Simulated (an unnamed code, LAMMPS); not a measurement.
# Glassy 65SnO2-35SiO2 (mol %) (60 atoms) in motion, part 2 of 2

How do the atoms of glassy 65SnO2-35SiO2 (mol %) (60 atoms) move, and what local order do they keep?

unnamed code; Kohn-Sham DFT, RPBE, PAW (set soft_2), plane waves.

The cell: 13 Sn, 7 Si and 40 O. The quench rate of 10 K/ps is orders of magnitude faster than experiment. The starting topology of bonds comes from the classical model. Sampling is at Γ alone, for a cell whose shortest periodic width is 9 Å.

So far. Step 3 (Dynamics at 300 K): Over the second half of 401 fs the temperature averages 284 K with swings of 22 K r.m.s. From first frame to last O has the largest mean square displacement, 0.035 Å² at the end; the farthest move is 0.32 Å. Over this window the atoms only vibrate about their places. The count of bonds goes from 103 in the first frame to 104 in the last, by one set of cutoffs: 0 pairs passed out of them and 1 came within. The run spans 0.40 ps, too short for its means to be equilibrium values.

### 4. Distances and neighbours late in the run

The g(r) is a mean over the second half; what follows it is taken at the last frame.

Density 5.00 g/cm³, 13.18 Å³ an atom.

Mean of 14 frames. g(r), total and by pair (bins of 0.2 Å):

```tsv
r (Å)	total	O-O	O-Sn	O-Si	Sn-Sn	Sn-Si	Si-Si
1.50	0.24	0.00	0.00	1.52	0.00	0.00	0.00
1.70	1.54	0.00	0.00	9.87	0.00	0.00	0.00
1.90	0.57	0.00	1.91	0.12	0.00	0.00	0.00
2.10	1.94	0.00	6.71	0.00	0.00	0.00	0.00
2.30	0.37	0.07	1.17	0.00	0.00	0.00	0.00
2.50	0.53	0.90	0.46	0.00	0.00	0.00	0.00
2.70	1.34	2.94	0.12	0.02	0.00	0.00	0.24
2.90	1.19	2.38	0.17	0.31	0.00	0.00	2.74
3.10	1.00	1.64	0.22	0.71	0.83	0.55	2.57
3.30	0.91	0.80	0.37	0.70	2.25	4.54	0.18
3.50	0.95	0.74	0.54	1.29	2.19	3.17	0.00
3.70	1.02	0.65	1.29	1.18	2.93	0.64	0.39
3.90	0.95	0.58	1.24	1.29	2.47	0.19	0.49
4.10	0.90	0.66	1.06	1.48	0.83	0.59	0.05
4.30	1.03	0.75	1.41	1.56	0.10	0.64	0.79
4.50	1.09	0.79	1.55	1.23	0.40	1.10	1.64
```

Bonds by pair of elements; cutoffs follow the first minimum of g(r), held within bounds set by covalent radii, and pairs that aren't listed don't count as bonded:

```tsv
pair A-B	cutoff (Å)	bonds	mean length (Å)	spread (Å)	shortest (Å)	B about A	A about B
O-Sn	2.73	76	2.12	0.155	1.86	1.9	5.85
O-Si	2.16	28	1.66	0.062	1.58	0.7	4
```

How many atoms have how many bonded neighbours:

```tsv
element	mean	2	3	4	5	6	7
O	2.6	16	24	0	0	0	0
Si	4	0	0	7	0	0	0
Sn	5.85	0	0	0	3	9	1
```

Bond angles, per cent of each kind in bins of 5°:

```tsv
angle (°)	O-Sn-O	Sn-O-Sn	O-Si-O	Si-O-Sn
55–60	0.5	0.0	0.0	0.0
60–65	0.0	0.0	0.0	0.0
65–70	3.2	0.0	0.0	0.0
70–75	7.0	0.0	0.0	0.0
75–80	8.1	0.0	0.0	0.0
80–85	10.8	0.0	2.4	0.0
85–90	9.1	1.9	0.0	0.0
90–95	14.0	1.9	2.4	0.0
95–100	9.7	17.0	7.1	3.2
100–105	3.2	7.5	11.9	3.2
105–110	5.9	11.3	33.3	3.2
110–115	3.8	3.8	26.2	6.5
115–120	1.1	17.0	14.3	16.1
120–125	2.1	11.3	2.4	9.7
125–130	1.6	5.7	0.0	16.1
130–135	1.1	7.5	0.0	16.1
135–140	1.1	3.8	0.0	9.7
140–145	1.1	7.5	0.0	3.2
145–150	0.5	3.8	0.0	6.5
150–155	3.8	0.0	0.0	0.0
155–160	2.1	0.0	0.0	3.2
160–165	2.7	0.0	0.0	0.0
165–170	6.5	0.0	0.0	0.0
170–175	1.1	0.0	0.0	3.2
```

Bond angles (no mean is given where the spread exceeds 20°):

```tsv
angle	count	mean (°)	spread (°)
O-Sn-O	186	-	-
Sn-O-Sn	53	116	15.5
O-Si-O	42	109	7.3
Si-O-Sn	31	128	15.3
Si-O-Si	4	130	11.7
```

Oxygen atoms by the number of network formers (Si, P, Ge, B, Al, As, Ga) bound to them:

```tsv
network formers bound to O	O atoms	per cent
0	16	40
1	20	50
2	4	10
```

Network units: each former by its oxygen neighbours and how many of them bridge to another former:

```tsv
former	O neighbours	bridging O	atoms
Si	4	0	2
Si	4	1	2
Si	4	2	3
```

Bond length by coordination (bonds to H left out):

```tsv
element	coordination	atoms	mean bond length (Å)
O	2	16	1.80
O	3	24	2.08
Sn	5	3	2.05
Sn	6	9	2.12
Sn	7	1	2.24
```

First main peaks of g(r), for some of the pairs, lie near 2.7 Å (O-O), 2.1 Å (O-Sn), 1.6 Å (O-Si) and 3.4 Å (Sn-Si). With the cutoffs above, 60 % of O atoms have 3, all Si atoms have 4 and 69 % of Sn atoms have 6 bonded neighbours. Counting bonds to Si alone, not to Sn, 10 % of the oxygens join two of these atoms and 50 % one; 40 % join none. The commonest Si unit has 4 oxygens, 2 of them shared with other formers (3 of 7 atoms).

### 5. Single point at the last frame

The last frame is solved again with fuller output, to read the electronic structure of a thermally displaced geometry.

Contents of input.yaml:

```yaml
crystal:
  lattice:
    - [9.24821, 0.0, 0.0]
    - [0.0, 9.24821, 0.0]
    - [0.0, 0.0, 9.24821]
  atoms:
    - { symbol: Sn, position: [0.42614, 0.88598, 0.47687] }
    - { symbol: Sn, position: [0.03756, 0.7568, 0.37521] }
    - { symbol: Sn, position: [0.34005, 0.31283, 0.98893] }
    - { symbol: Sn, position: [0.02274, 0.40115, 0.14422] }
    - { symbol: Sn, position: [0.69211, 0.83681, 0.81166] }
    - { symbol: Sn, position: [0.63766, 0.49062, 0.96263] }
    - { symbol: Sn, position: [0.93375, 0.27026, 0.82392] }
    - { symbol: Sn, position: [0.33422, 0.66616, 0.18551] }
    - { symbol: Sn, position: [0.69087, 0.79019, 0.21227] }
    - { symbol: Sn, position: [0.35457, 0.93704, 0.89023] }
    - { symbol: Sn, position: [0.29765, 0.16619, 0.61234] }
    - { symbol: Sn, position: [0.58683, 0.1227, 0.13422] }
    - { symbol: Sn, position: [0.97407, 0.96483, 0.06628] }
    - { symbol: Si, position: [0.68868, 0.631, 0.52997] }
    - { symbol: Si, position: [0.43352, 0.61973, 0.72452] }
    - { symbol: Si, position: [0.13322, 0.48964, 0.61839] }
    - { symbol: Si, position: [0.74157, 0.33618, 0.37636] }
    - { symbol: Si, position: [0.67421, 0.13512, 0.61161] }
    - { symbol: Si, position: [0.02475, 0.94417, 0.72287] }
    - { symbol: Si, position: [0.22547, 0.11761, 0.26115] }
    - { symbol: O, position: [0.298, 0.07833, 0.41546] }
    - { symbol: O, position: [0.35508, 0.13659, 0.12509] }
    - { symbol: O, position: [0.5449, 0.64534, 0.257] }
    - { symbol: O, position: [0.07421, 0.56571, 0.47309] }
    - { symbol: O, position: [0.77831, 0.19288, 0.4728] }
    - { symbol: O, position: [0.06033, 0.1104, 0.68705] }
    - { symbol: O, position: [0.90846, 0.78537, 0.18917] }
    - { symbol: O, position: [0.69, 0.46121, 0.49903] }
    - { symbol: O, position: [0.54213, 0.94978, 0.30561] }
    - { symbol: O, position: [0.30002, 0.15504, 0.84145] }
    - { symbol: O, position: [0.66465, 0.94866, 0.62431] }
    - { symbol: O, position: [0.02172, 0.85786, 0.57594] }
    - { symbol: O, position: [0.68576, 0.70251, 0.98844] }
    - { symbol: O, position: [0.84835, 0.43199, 0.98176] }
    - { symbol: O, position: [0.26931, 0.77796, 0.37584] }
    - { symbol: O, position: [0.74386, 0.65883, 0.69163] }
    - { symbol: O, position: [0.88737, 0.91568, 0.84641] }
    - { symbol: O, position: [0.60389, 0.2885, 0.27752] }
    - { symbol: O, position: [0.13725, 0.90197, 0.87102] }
    - { symbol: O, position: [0.47055, 0.76653, 0.8154] }
    - { symbol: O, position: [0.51895, 0.47636, 0.78069] }
    - { symbol: O, position: [0.74111, 0.19317, 0.76209] }
    - { symbol: O, position: [0.5044, 0.67466, 0.55332] }
    - { symbol: O, position: [0.15027, 0.3915, 0.95958] }
    - { symbol: O, position: [0.98117, 0.1772, 0.01713] }
    - { symbol: O, position: [0.25196, 0.36134, 0.59175] }
    - { symbol: O, position: [0.56285, 0.99073, 0.94224] }
    - { symbol: O, position: [0.41797, 0.51469, 0.0468] }
    - { symbol: O, position: [0.76551, 0.99851, 0.14475] }
    - { symbol: O, position: [0.56989, 0.27725, 0.97531] }
    - { symbol: O, position: [0.09495, 0.99493, 0.24436] }
    - { symbol: O, position: [0.25811, 0.60695, 0.70303] }
    - { symbol: O, position: [0.78151, 0.72656, 0.41416] }
    - { symbol: O, position: [0.9985, 0.44036, 0.71909] }
    - { symbol: O, position: [0.51243, 0.193, 0.58803] }
    - { symbol: O, position: [0.33789, 0.95488, 0.65944] }
    - { symbol: O, position: [0.16736, 0.28592, 0.26439] }
    - { symbol: O, position: [0.11742, 0.60163, 0.18784] }
    - { symbol: O, position: [0.86905, 0.4004, 0.28252] }
    - { symbol: O, position: [0.3185, 0.84496, 0.08591] }
kpoints:
  mp_grid: { grid: [1, 1, 1] }
hamiltonian:
  xc: rpbe
scf:
  occupations: { method: fixed }
output:
  forces: true
  stress: true
  populations: true
  dos:
    method: { smearing: { sigma: 0.15 } }
    de: 0.1
    projected: { site_lists: { O: [O], Si: [Si], Sn: [Sn] } }
  eigenvalues: true
  write_density: true
  write_potential: true
  volumetric_format: npy
```

On the command line:

```
dft run input.yaml --threads 4 --pin off --max-ram 8192MiB --backend cpu --events-out ev --progress --plain --runs-dir out
```

Numbers of over 12 decimals in the logs are rounded to 6 here.

The log of the run:

```text
[...]
Crystal: 60 atoms, lattice volume = 790.994 Å³
Basis set: ecut = 420 eV, 15515 PW (Γ), exchange–correlation on 128×128×128 points (8 copies of the dense FFT grid, shifted against one another)
Bands: 285, of which v1, the nominal top of the filled ones, is band 225 counted from 1 (224 counted from 0)
Symmetry: 1 space group operations
[...]
k-points: 1
[...]
SCF iter   1: F=—  HF=-105671.927483 eV  |F-HF|=—  |Δ(HF+E_count)|=         —  Δρ=6.01e-3  dr2=2.61e-1  ethr=1.77e-3  ⟨swp⟩=4.0  Hψ=1029  notcnv=0  defer=56
[...]
SCF iter  10: F=-105671.895884 eV  HF=-105671.895884 eV  |F-HF|=5.62e-8  |Δ(HF+E_count)|=   2.78e-7  Δρ=2.64e-6  dr2=5.23e-8  ethr=2.22e-11  ⟨swp⟩=17.0  Hψ=2626  notcnv=0
SCF 1 converged in 10 iterations: F = -105671.895884 eV  dr2 = 5.23e-8
[...]
SCF converged after 10 iterations
Free energy (F): -105671.895884 eV
[...]
Internal energy: -105671.895884 eV  (E = F + TS)
E sigma→0 (E₀):  -105671.895884 eV
Fermi energy:    6.366932 eV
[...]
--- Forces (eV/Å), atoms counted from 1 ---
  atom   1  Sn     0.88823967    -0.19398926    -0.27197382
  atom   2  Sn     0.26326337    -1.10544103     0.72583805
  atom   3  Sn     1.16526218     0.19854947    -0.90204063
  atom   4  Sn     0.94612525     0.41384925    -1.27514602
  atom   5  Sn    -1.36817065     0.03613077    -0.09305255
  atom   6  Sn     0.10833032    -0.50156825     0.52178305
  atom   7  Sn     0.34421466     0.22139831     0.22523276
  atom   8  Sn    -0.16168996    -1.11781299     0.37890715
  atom   9  Sn    -0.27370660     0.92629003     0.28353154
  atom  10  Sn    -0.63014267     0.55747054     0.80950590
  atom  11  Sn     0.36976220    -0.28674463     2.29536620
  atom  12  Sn     0.19145219    -0.25444703     0.39924244
  atom  13  Sn    -0.12953084    -0.27428410    -1.19866441
  atom  14  Si    -0.22483754    -0.23450920     0.17343291
[...]
atom  59  O      0.09431474     0.39940724     0.28856961
  atom  60  O      0.03486220     1.18336165    -0.97691854
  max |Σ_I F_I| component: 6.16e-5 eV/Å
--- Stress (GPa, compression-positive) ---
        3.987378      -1.240516       2.029771
       -1.240515       6.400559      -0.695402
        2.029771      -0.695403       3.900949
  P = ⅓ Tr σ = 4.7630 GPa (47.630 kbar)
--- Band table (eV) ---
[...]
--- Löwdin populations: 60 sites ---
  site symbol       q [e]
     0     Sn     12.2497
     1     Sn     12.2246
     2     Sn     12.2587
[...]
59      O      6.8604
  spilling = 0.007286 (of n_electrons = 450.000000)
```

The job ended after 7.9 s (4 threads of Arm Neoverse V2, shared host; peak memory 0.97 GiB).

The run gave:

| Quantity | Value |
| --- | --- |
| free energy | -105671.8959 eV |
| free energy per atom | -1761.1983 eV/atom |
| SCF cycles | 10 |
| pressure | 4.763 GPa |
| r.m.s. force component | 0.7287 eV/Å |
| longest force | 2.649 eV/Å |
| Fermi energy | 6.367 eV |
| gap (highest filled to lowest empty level) | 1.186 eV |
| spilling of the projection | 0.007286 |

Neighbours are counted within 2.73 Å (O-Sn), 2.16 Å (O-Si), the cutoffs taken from the dynamics.

Length of the force by element and coordination:

```tsv
element	coordination	atoms	mean length of the force (eV/Å)	spread	least	most
O	all	40	0.998	0.525	0.103	2.16
O	2	16	1.05	0.504	0.257	1.91
O	3	24	0.960	0.535	0.103	2.16
Si	all	7	1.68	0.721	0.368	2.65
Sn	all	13	1.19	0.478	0.467	2.34
Sn	5	3	1.14	0.311	0.732	1.49
Sn	6	9	1.19	0.542	0.467	2.34
Sn	7	1	1.35	0	1.35	1.35
```

Löwdin charges by element and coordination (they lack the spilled electrons, 0.055 e an atom on average):

```tsv
element	coordination	atoms	mean charge (e)	spread	least	most
O	all	40	-0.792	0.0226	-0.860	-0.741
O	2	16	-0.803	0.0231	-0.860	-0.762
O	3	24	-0.784	0.019	-0.808	-0.741
Si	all	7	1.71	0.0216	1.69	1.75
Sn	all	13	1.76	0.029	1.73	1.85
Sn	5	3	1.75	0.0103	1.74	1.76
Sn	6	9	1.77	0.0324	1.73	1.85
Sn	7	1	1.78	0	1.78	1.78
```

States in the cell by windows of 1 eV, zero at the Fermi level; the larger projections on atomic orbitals stand beside the total:

```tsv
from (eV)	to (eV)	total	O p	Sn p	Sn s
-14	-9	0.0	0.0	0.0	0.0
-9	-8	4.6	2.8	0.1	0.9
-8	-7	13.4	8.1	0.3	3.2
-7	-6	14.1	8.9	0.6	2.7
-6	-5	14.7	10.4	1.3	1.0
-5	-4	26.7	20.3	3.2	0.4
-4	-3	29.3	23.7	2.7	0.3
-3	-2	39.3	34.4	1.9	0.2
-2	-1	45.9	43.0	0.8	0.2
-1	0	48.1	46.2	0.4	0.1
0	1	3.7	3.6	0.0	0.0
1	2	2.0	0.5	0.1	1.0
2	3	0.5	0.2	0.0	0.2
3	4	8.0	2.9	0.7	3.4
4	5	11.4	3.9	1.0	5.0
```

With fixed occupations the program's Fermi level is the highest filled level; weight inside the gap is the broadening of levels at its edges.

Between -22 and -14 eV lie 210 more states.

The levels nearest the highest filled one (over half full), pooled over k-points and spins:

```tsv
level less the highest filled one (eV)	occupation
-0.274	2
-0.221	2
-0.176	2
-0.0622	2
-0.0331	2
0	2
1.19	0
3.02	0
3.31	0
3.35	0
3.78	0
4.01	0
```

Valence density in the bc plane at fractional x = 0.674, with atoms of Sn and Si and O within 0.2 Å of it. It is the smooth field of the valence electrons, not physical close to the nuclei.

Ten steps, logarithmic in the rise over the least value, from '_' (0 e/Å³) to '@' (12 e/Å³), each cell a mean:
```
::..______..::::::::--**%%@@##==++##%%##++::......::
::..______....::....--**%%%%**----++**++==--::::::::
....______............--++++--::::::----==****==::::
..____..::::::..______..::::........::--**@@@@##==..
____..::====--::__________..__......::==##@@@@##==..
......--++++==::____________....--------++####**--::
::::::--==++--::____________..::==++==----========--
++--::::----::..____________..--++++==--::::--++****
**==::....::::..________......--====--::....--**%%%%
**==::....::....____..------::::------......--**%%##
--::::::::::::..__..==****++==::....::..____::--++++
......::----::....::++%%%%##++::....::::..____..::::
____..::::--::::..--++##%%**==--::::--::..__________
______..::::::::::::==++++==--::::::--::::..________
________....::--::::::::::::......::::::::..________
__________::--====--::....______....::::::::........
________..::==++++==::..________....::--====--::....
..........::==++++--::__________..::==**%%##++--::..
::::::::::::------::..__________..::++%%@@@@##--::::
------==--::::::....____________..::==##@@%%**--::--
======++==::....__________________..::==++++--::::--
------==--::..________............::------::....::::
::::::::::............::====--::--++**++--....__....
............::::::::--++####++--++##%%##==::____....
```
Columns run along b (9.2 Å), rows up along c (9.2 Å). Atoms in or near the plane, at fractional coordinates: Sn at (0.84, 0.81), Sn at (0.79, 0.21), Si at (0.63, 0.53), Si at (0.14, 0.61), O at (0.46, 0.50), O at (0.95, 0.62), O at (0.70, 0.99).

Electrostatic potential energy in the bc plane at fractional x = 0.674, with atoms of Sn and Si and O within 0.2 Å of it. With pseudopotentials it is smooth inside the atoms' cores, unlike the true potential.

Ten even steps from '0' (-37 eV) to '9' (14 eV), each cell a mean:
```
99999999985799756101688899
99999999986588657645766789
99999999987555578887555578
99999999998777789985699758
99998799999988999985799857
99986589999999999886588568
98776689999999998677655678
77422589999999997678887633
35000279999999876688998300
45000278999998732268999511
87311589998435500037899866
98766889996101400027899999
99988988776103631258999999
99999986546668876788999999
99999985225799998888899999
99999986336899999988778999
99999985567899999875556899
99888886689999999856885689
88777888999999998758997588
87555789999999998757996688
76555689999988999865555788
87555789998877889887677899
98767889998655678646888999
99888999986577566101799999
```
Columns run along b (9.2 Å; values clipped at the 3rd and 97th percentile), rows up along c (9.2 Å). Atoms in or near the plane, at fractional coordinates: Sn at (0.84, 0.81), Sn at (0.79, 0.21), Si at (0.63, 0.53), Si at (0.14, 0.61), O at (0.46, 0.50), O at (0.95, 0.62), O at (0.70, 0.99).

Mean Löwdin charges: O -0.79, Si +1.71, Sn +1.76 e (they miss 0.73 % of the electrons, so they add up to more than the cell's charge). The largest share in the top eV of filled states is O p (97 % of the projected weight), and in the lowest eV of empty states Sn s (49 % of the projected weight).

A closer look about Sn11, whose charge lies farthest from its element's mean: 8 atoms, nearest first, numbered in the order of the input, with positions taken from that point.

```tsv
atom	x	y	z	distance (Å)	bonds	Löwdin charge (e)	Fx	Fy	Fz (eV/Å)
Sn11	0.00	0.00	0.00	0.00	6	1.85	0.37	-0.29	2.30
O46	-0.42	1.80	-0.19	1.86	2	-0.81	-0.81	1.56	-0.74
O21	0.00	-0.81	-1.82	1.99	3	-0.80	0.06	-0.23	-0.81
O55	1.99	0.25	-0.22	2.01	2	-0.83	-0.13	-0.07	-0.21
O56	0.37	-1.95	0.44	2.04	3	-0.79	-0.23	-0.64	-0.31
O30	0.02	-0.10	2.12	2.12	3	-0.81	0.60	0.36	0.09
O26	-2.19	-0.52	0.69	2.36	3	-0.79	-0.72	2.04	0.02
Sn1	1.19	-2.59	-1.25	3.11	6	1.75	0.89	-0.19	-0.27
```

The column of bonds counts only the pairs O-Sn within 2.73 Å, O-Si within 2.16 Å; other neighbours, such as metal atoms beside each other in a compound, aren't counted, and periodic images can show an atom twice.

### 6. Results

```
mean temperature, second half                    : 283.7 K
temperature swing, second half                   : 22.08 K
free energy per atom                             : -1761.1983 eV/atom
pressure                                         : 4.763 GPa
r.m.s. force component                           : 0.7287 eV/Å
gap (highest filled to lowest empty level) : 1.186 eV
wall time of the 2 DFT runs                      : 23 min
```

Over the second half of 401 fs the temperature averages 284 K with swings of 22 K r.m.s. The count of bonds goes from 103 in the first frame to 104 in the last, by one set of cutoffs: 0 pairs passed out of them and 1 came within. The run spans 0.40 ps, too short for its means to be equilibrium values. With the cutoffs above, 60 % of O atoms have 3, all Si atoms have 4 and 69 % of Sn atoms have 6 bonded neighbours. Counting bonds to Si alone, not to Sn, 10 % of the oxygens join two of these atoms and 50 % one; 40 % join none. Between filled and empty levels lie 1.19 eV (at Γ alone); a semilocal functional tends to put such gaps too low. In a disordered cell it changes from sample to sample, and tail or defect levels can set it.

Caveats: The starting topology of bonds comes from the classical model; in DFT 0 of its 103 bonded pairs passed out of the cutoffs and 1 came within them. The pressure of 4.8 GPa is that of one thermal frame at a volume set beforehand, without the kinetic term.

[Logs are printed without paths, hosts, clocks, repeated set-up lines and the standing remarks that a program may print on its own settings, such as how far it seeks lower states.]

[Hosts, paths, dates, database ids (printed as entryN), source tags and the programs' standing remarks are cut or masked in the printed files.]
